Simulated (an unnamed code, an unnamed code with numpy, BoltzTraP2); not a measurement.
## LiAgH2 (invented, CuAu-ordered zincblende type): Seebeck coefficient, 300 K against p-type doping, fitted and tested on a withheld row

System: LiAgH2 (invented, CuAu-ordered zincblende type), 1 Li, 1 Ag and 2 H in the cell, space group P-4m2. Cell as run: a = 3.004, b = 3.004, c = 4.266 Å, angles 90.0, 90.0, 90.0°, 4 atoms. From the study “Band extrema and thermoelectric coefficients of LiAgH2 (invented, CuAu-ordered zincblende type)”.

Method: DFT LDA, scalar-relativistic, plane waves, PAW (unnamed code). Settings shared by all rows: cutoff 420 eV. Semilocal functionals usually give gaps that are too small, and light masses that are too light along with them. Spin–orbit coupling is left out, which can shift and split bands of the heavier elements. The structure was built on a prototype and is not known to exist; its stability against other structures was not tested.

Boltzmann transport in rigid bands with a constant relaxation time, without phonon drag. Mean of the diagonal.

The table, with one value held back:

```tsv
p-type doping (cm⁻³)	Seebeck coefficient, 300 K (μV/K)
1.000e17	797.2
1.000e18	598.8
3.000e18	504.4
1.000e19	401.4
3.000e19	308.8
1.000e20	?
3.000e20	135.8
1.000e21	80.8
```

What Seebeck coefficient, 300 K should the row at p-type doping = 1.000e20 cm⁻³ hold? Fit a suitable law to the other rows.

**Law.** For a non-degenerate semiconductor the Seebeck coefficient moves by (k/e) ln 10 = 198 μV/K for each decade of carriers, a straight line in log10 n. Only rows with |S| over 200 μV/K (a picked bound, near the onset of degeneracy) and past any maximum of |S| are used. In symbols, S = c0 + c1 log10 n, with Seebeck coefficient, 300 K in μV/K.

**Fit.** Least squares on 5 rows: the means are 18.3908 for log10 n and 522.12 for the value; the sums about the means are Sxx = 3.64543 and Sxy = -719.326. So c1 = Sxy/Sxx = -197.322 and c0 = 522.12 − c1 × 18.3908 = 4151.04.

```tsv
p-type doping (cm⁻³)	log10 n	computed	fit	computed − fit
1.000e17	17	797.2	796.57	0.63
1.000e18	18	598.8	599.24	-0.44
3.000e18	18.477	504.4	505.12	-0.72
1.000e19	19	401.4	401.92	-0.52
3.000e19	19.477	308.8	307.80	1.00
```

The slope is -197 μV/K a decade, 99 % of the non-degenerate 198.

**Prediction.** At p-type doping = 1.000e20 cm⁻³, log10 n = 20, so the law predicts 204.60 μV/K. The computed value is 212.2 μV/K, 7.60 above the prediction (3.7 % of it). The row lies beyond the fitted rows, so this is an extrapolation. The miss is 11 times the rms residual of the fit, 0.69.

So the prediction fails: the law follows the fitted rows but not this one.

Wall times in the study that this comes from, which may hold more runs than are used here (unnamed code, LDA, LiAgH2, 4 atoms, cutoff 420 eV), all on 2 threads of Arm Neoverse V2, shared host:

| run | k-mesh | dense mesh | runs | wall time |
| --- | --- | --- | --- | --- |
| SCF | 6×6×4 | – | 1 | 0.99 s |
| cell relaxation | 10×10×6 | – | 3 | 4.7 to 17 s each |
| SCF, dense-mesh levels and bands, from a saved state | 10×10×6 | 18×18×14 | 1 | 13 s |
| SCF and states at listed k-points, from a saved state | 10×10×6 | – | 3 | 3.1 to 5.8 s each |

[Launcher and loader lines and one remark on files are left out of these logs.]

[Logs are printed without paths, hosts, clocks, repeated set-up lines and the standing remarks that a program may print on its own settings, such as how far it seeks lower states.]

[Hosts, paths, dates, database ids (printed as entryN), source tags and the programs' standing remarks are cut or masked in the printed files.]
